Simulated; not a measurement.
## Ca3PbO (model cell, started as antiperovskite): phonons and vibrational spectra

The structure is cubic, space group Pm-3m (No. 221). Conventional cell: a = 4.728 Å, b = 4.728 Å, c = 4.728 Å, α = 90.00°, β = 90.00°, γ = 90.00°. Nearest to Pb lie 12 Ca at 3.34 Å. Nearest to O lie 6 Ca at 2.36 Å. Nearest to Ca lie 2 O at 2.36 Å. Farther neighbours and most contacts between anions are not listed.

```xyz
5
Lattice="4.7276 0.0000 0.0000 0.0000 4.7276 0.0000 0.0000 0.0000 4.7276" Properties=species:S:1:pos:R:3 pbc="T T T"
Pb    0.0000    0.0000    0.0000
O     2.3638    2.3638    2.3638
Ca    2.3638    2.3638    0.0000
Ca    2.3638    0.0000    2.3638
Ca    0.0000    2.3638    2.3638
```

- method: DFT LDA, scalar-relativistic, plane waves, PAW; PAW set soft_1
- program: unnamed code
- settings of one run: cutoff 420 eV, 8×8×8 k-mesh, 2×2×2 q-mesh, Methfessel-Paxton occupations, smearing width 0.2 eV, PAW set soft 1
- cost: 5 runs, 4.7 min in all on 4 threads of Arm Neoverse V2, shared host (the runs of this entry)
- notes: With no gap, or one that is small against the smearing, the frequencies hang on the k mesh and the smearing, most of all near Kohn anomalies. Spin-orbit coupling is left out, which can matter for the heavy elements here. The PAW files were made for PBE and serve the other functionals too. The starting cell was built on a prototype and not taken from a measurement, so the phase need not exist. These are harmonic frequencies at zero temperature: anharmonic shifts, linewidths and thermal expansion are left out.
- space group after relaxation (within 0.01 Å): Pm-3m
- volume per atom: 21.1 Å³
- electronic character: no gap on this mesh
- highest optical mode at the zone centre (no LO-TO term): 304 cm⁻¹
- lowest optical zone-centre mode: 107 cm⁻¹
- lowest mode on the q mesh (acoustic modes at Γ apart): 68.5 cm⁻¹
- highest frequency on the path or at a solved wavevector: 396 cm⁻¹
- zero-point energy per atom: 35.3 meV
- heat capacity at 300 K: 23.0 J/(mol atoms K)
- vibrational entropy at 300 K: 32.0 J/(mol atoms K)
- Debye temperature (second moment): 395 K
- imaginary modes on the 2×2×2 q mesh: none

The structure is a minimum as far as tested: no mode is imaginary at the 4 irreducible wavevectors of the 2×2×2 mesh, and the softest away from the acoustic zeros lies at 68 cm⁻¹. The optical modes at Γ span 107 to 304 cm⁻¹.

[Logs are printed without paths, hosts, clocks, repeated set-up lines and the standing remarks that a program may print on its own settings, such as how far it seeks lower states.]

[Hosts, paths, dates, database ids (printed as entryN), source tags and the programs' standing remarks are cut or masked in the printed files.]
